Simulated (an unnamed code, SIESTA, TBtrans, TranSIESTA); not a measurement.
**5 Sb atoms in an Fe chain: electron transport**

A study of how the conductance of 5 Sb atoms in an Fe chain changes with the level of theory. The current runs along the third cell vector; the first and last atoms are layers of the leads.

Program: SIESTA 5.4.2, TranSIESTA 5.4.2, TBtrans 5.4.2 and the unnamed code. Level of theory: PBE, numerical atomic orbitals (DZP), PseudoDojo norm-conserving files converted to PSML; other levels are named step by step, in the first sound run; inputs show where later runs differ. Results are calculated unless marked as measured.

## Step 1: The starting structure

The cell holds 17 atoms: 12 Fe and 5 Sb. Cell: a = 9.000 Å, b = 9.000 Å, c = 40.830 Å, α = 90.0°, β = 90.0°, γ = 90.0°. Regions: left electrode layer, 4 atoms (4 Fe); scattering region, 9 atoms (4 Fe and 5 Sb); right electrode layer, 4 atoms (4 Fe). Vacuum lies along a and b. The structure's axis is c.

Coordinates:

```cif
data_structure
_symmetry_space_group_name_H-M 'P 1'
_symmetry_Int_Tables_number 1
_cell_length_a 9.0000
_cell_length_b 9.0000
_cell_length_c 40.8304
_cell_angle_alpha 90.000
_cell_angle_beta 90.000
_cell_angle_gamma 90.000
_cell_volume 3307.26
loop_
_atom_site_label
_atom_site_type_symbol
_atom_site_fract_x
_atom_site_fract_y
_atom_site_fract_z
_atom_site_occupancy
Fe1 Fe 0.50000 0.50000 0.02768 1
Fe2 Fe 0.50000 0.50000 0.08303 1
Fe3 Fe 0.50000 0.50000 0.13838 1
Fe4 Fe 0.50000 0.50000 0.19373 1
Fe5 Fe 0.50000 0.50000 0.24908 1
Fe6 Fe 0.50000 0.50000 0.30443 1
Sb7 Sb 0.50000 0.50000 0.36530 1
Sb8 Sb 0.50000 0.50000 0.43265 1
Sb9 Sb 0.50000 0.50000 0.50000 1
Sb10 Sb 0.50000 0.50000 0.56735 1
Sb11 Sb 0.50000 0.50000 0.63470 1
Fe12 Fe 0.50000 0.50000 0.69557 1
Fe13 Fe 0.50000 0.50000 0.75092 1
Fe14 Fe 0.50000 0.50000 0.80627 1
Fe15 Fe 0.50000 0.50000 0.86162 1
Fe16 Fe 0.50000 0.50000 0.91697 1
Fe17 Fe 0.50000 0.50000 0.97232 1
```

## Step 2: The electrode

The half-infinite leads enter through self-energies, which come from the Hamiltonian of one bulk principal layer. This run also gives the lead's Fermi level, to which the junction is matched.

The input, ELEC.fdf:

```
SystemLabel ELEC
NumberOfAtoms 4
NumberOfSpecies 2
%block ChemicalSpeciesLabel
  1 26 Fe
  2 51 Sb
%endblock ChemicalSpeciesLabel
LatticeConstant 1.0 Ang
%block LatticeVectors
  9.000000 0.000000 0.000000
  0.000000 9.000000 0.000000
  0.000000 0.000000 9.040000
%endblock LatticeVectors
AtomicCoordinatesFormat Ang
%block AtomicCoordinatesAndAtomicSpecies
  4.500000 4.500000 1.130000 1
  4.500000 4.500000 3.390000 1
  4.500000 4.500000 5.650000 1
  4.500000 4.500000 7.910000 1
%endblock AtomicCoordinatesAndAtomicSpecies
%block DM.InitSpin
  1 3.00
  2 3.00
  3 3.00
  4 3.00
%endblock DM.InitSpin
XC.Functional GGA
XC.Authors PBE
PAO.BasisSize DZP
PAO.EnergyShift 0.01 Ry
PAO.SplitNorm 0.15
Mesh.Cutoff 300 Ry
ElectronicTemperature 300 K
Spin polarized
MaxSCFIterations 200
SCF.MustConverge true
SCF.DM.Tolerance 0.0001
SCF.H.Tolerance 0.001 eV
SCF.Mixer.Method Pulay
SCF.Mixer.Weight 0.05
SCF.Mixer.History 10
WriteMullikenPop 1
%block kgrid.MonkhorstPack
  1 0 0 0.0
  0 1 0 0.0
  0 0 34 0.0
%endblock kgrid.MonkhorstPack
Diag.ParallelOverK true
TS.HS.Save true
TS.DE.Save true
```

Started as:

```bash
$ OMP_NUM_THREADS=1 mpirun -n 4 siesta ELEC.fdf > dzp.lead.out
```

Output:

```text
[set-up: chosen lines alone; mixer, timer, moment and ruler lines and repeats of a warning are left out throughout]
                           *  WELCOME TO SIESTA  *
reinit: Reading from file ELEC.fdf
reinit: System Label: ELEC
Semicore shell(s) with  8 electrons included in the valence for Fe
Semicore shell(s) with 10 electrons included in the valence for Sb
%block PAO.Basis                 # Define Basis set
# WARNING: This information might be incomplete!
Fe                    5                    # Species label, number of l-shells
 n=3   0   1                         # n, l, Nzeta
   2.379
   1.000
 n=4   0   2                         # n, l, Nzeta
   6.575      4.796
   1.000      1.000
 n=3   1   1                         # n, l, Nzeta
   2.635
   1.000
 n=4   1   1                         # n, l, Nzeta
   6.575
   1.000
 n=3   2   2                         # n, l, Nzeta
   4.098      2.575
   1.000      1.000
Sb                    4                    # Species label, number of l-shells
 n=5   0   2                         # n, l, Nzeta
   5.307      3.824
   1.000      1.000
 n=5   1   2                         # n, l, Nzeta
   6.817      4.987
   1.000      1.000
 n=4   2   1                         # n, l, Nzeta
   3.101
   1.000
 n=5   2   1                         # n, l, Nzeta
   6.817
   1.000
%endblock PAO.Basis
siesta: System type = chain
initatomlists: Number of atoms, orbitals, and projectors:      4    76    72
redata: Spin configuration                          = collinear
redata: Mesh Cutoff                                 =   300.0000 Ry
redata: Max. number of SCF Iter                     =      200
Total number of electrons:    64.000000
siesta: k-grid: Number of k-points = 18
Attempting to read DM from file... Failed...
InitMesh: MESH = 96 x 96 x 96 = 884736
InitMesh: Mesh cutoff (required, used) =   300.000   311.679 Ry
[...]
iscf     Eharris(eV)        E_KS(eV)     FreeEng(eV)     dDmax    Ef(eV) dHmax(eV)
   scf:    1   -13612.523398   -13616.305784   -13616.315843  0.720343 -1.815378  9.768020
   scf:    2   -13619.830004   -13618.146251   -13618.155286  0.062327 -2.024985  7.901069
   scf:    3   -13622.608933   -13621.326825   -13621.335151  0.212803 -2.861040  1.472170
   scf:    4   -13618.617360   -13620.463773   -13620.488527  0.132366 -3.441608  4.224205
   scf:    5   -13621.651218   -13621.496449   -13621.504880  0.157663 -2.702054  0.610461
   scf:    6   -13621.499489   -13621.497973   -13621.506482  0.001815 -2.698699  0.586705
   scf:    7   -13621.519752   -13621.513777   -13621.522493  0.028271 -2.833326  0.173825
   scf:    8   -13621.501623   -13621.508403   -13621.517233  0.008535 -2.869491  0.357656
   scf:    9   -13621.517960   -13621.515255   -13621.523896  0.012334 -2.802046  0.023244
   scf:   10   -13621.515258   -13621.515278   -13621.523911  0.001027 -2.794637  0.013887
   scf:   11   -13621.515259   -13621.515275   -13621.523918  0.000860 -2.798413  0.006354
mix: Pulay -- inversion failed, > SVD [rank/size] 5 / 9
   scf:   12   -13621.515281   -13621.515279   -13621.523920  0.000264 -2.797432  0.000304
   scf:   13   -13621.515279   -13621.515279   -13621.523920  0.000005 -2.797426  0.000185
SCF Convergence by DM+H criterion
max |DM_out - DM_in|         :     0.0000046729
max |H_out - H_in|      (eV) :     0.0001848529
SCF cycle converged after 13 iterations
[...]
siesta: E_KS(eV) =           -13621.5153
[...]
Max    0.000000    constrained
[...]
siesta: Final energy (eV):
siesta:  Band Struct. =   -2236.552110
siesta:       Kinetic =    6326.011151
siesta:       Hartree =   11192.382806
siesta:         Edftu =       0.000000
siesta:       Eso     =       0.000000
siesta:    Ext. field =       0.000000
siesta:         Exch. =   -1835.432545
siesta:         Corr. =     -98.585078
siesta:     Bulk bias =       0.000000
siesta:   Exch.-corr. =   -1934.017623
siesta:  Ion-electron =  -29007.725481
siesta:       Ion-ion =    -198.166131
siesta:       Ekinion =       0.000000
siesta: D3 dispersion =       0.000000
siesta:         Total =  -13621.515279
siesta:         Fermi =      -2.797426
[...]
WARNING: BASIS_ENTHALPY and BASIS_HARRIS_ENTHALPY files are deprecated. They will be removed in future releases.
[...]
Mulliken Atomic Populations:
Atom #   charge [q] valence [e]      Sz [e]  Species
     1     0.000000   16.000000    3.389785  Fe
     2     0.000000   16.000000    3.389785  Fe
     3    -0.000000   16.000000    3.389785  Fe
     4    -0.000000   16.000000    3.389785  Fe
-------------------------------------------
 Total    -0.000000               13.559139
[...]
Job completed
Job completed
```

Wall time 4.5 s (4 MPI ranks of Arm Neoverse V2, shared host); peak memory 0.79 GiB.

Numbers from this step:

- free energy: -13621.5239 eV
- Fermi energy: -2.797 eV
- orbitals: 76
- largest coupling past the next principal layer: 0 eV

SIESTA lists orbital radii in bohr. The longest on the lead's atoms, 6.58 bohr, is 3.48 Å, so two such orbitals overlap up to 6.96 Å; the nearest atoms of layers two apart are 11.30 Å apart. The projectors of the pseudopotentials let the Hamiltonian reach a little farther than the overlap.

The open system couples each principal layer to its neighbours alone. The stored Hamiltonian has no element past the next layer.

[end of part 1 of 5]

[Logs are printed without paths, hosts, clocks, repeated set-up lines and the standing remarks that a program may print on its own settings, such as how far it seeks lower states.]

[Hosts, paths, dates, database ids (printed as entryN), source tags and the programs' standing remarks are cut or masked in the printed files.]

[The hand estimate by Mott's formula is printed only where it lies within 25 % of the full integral.]
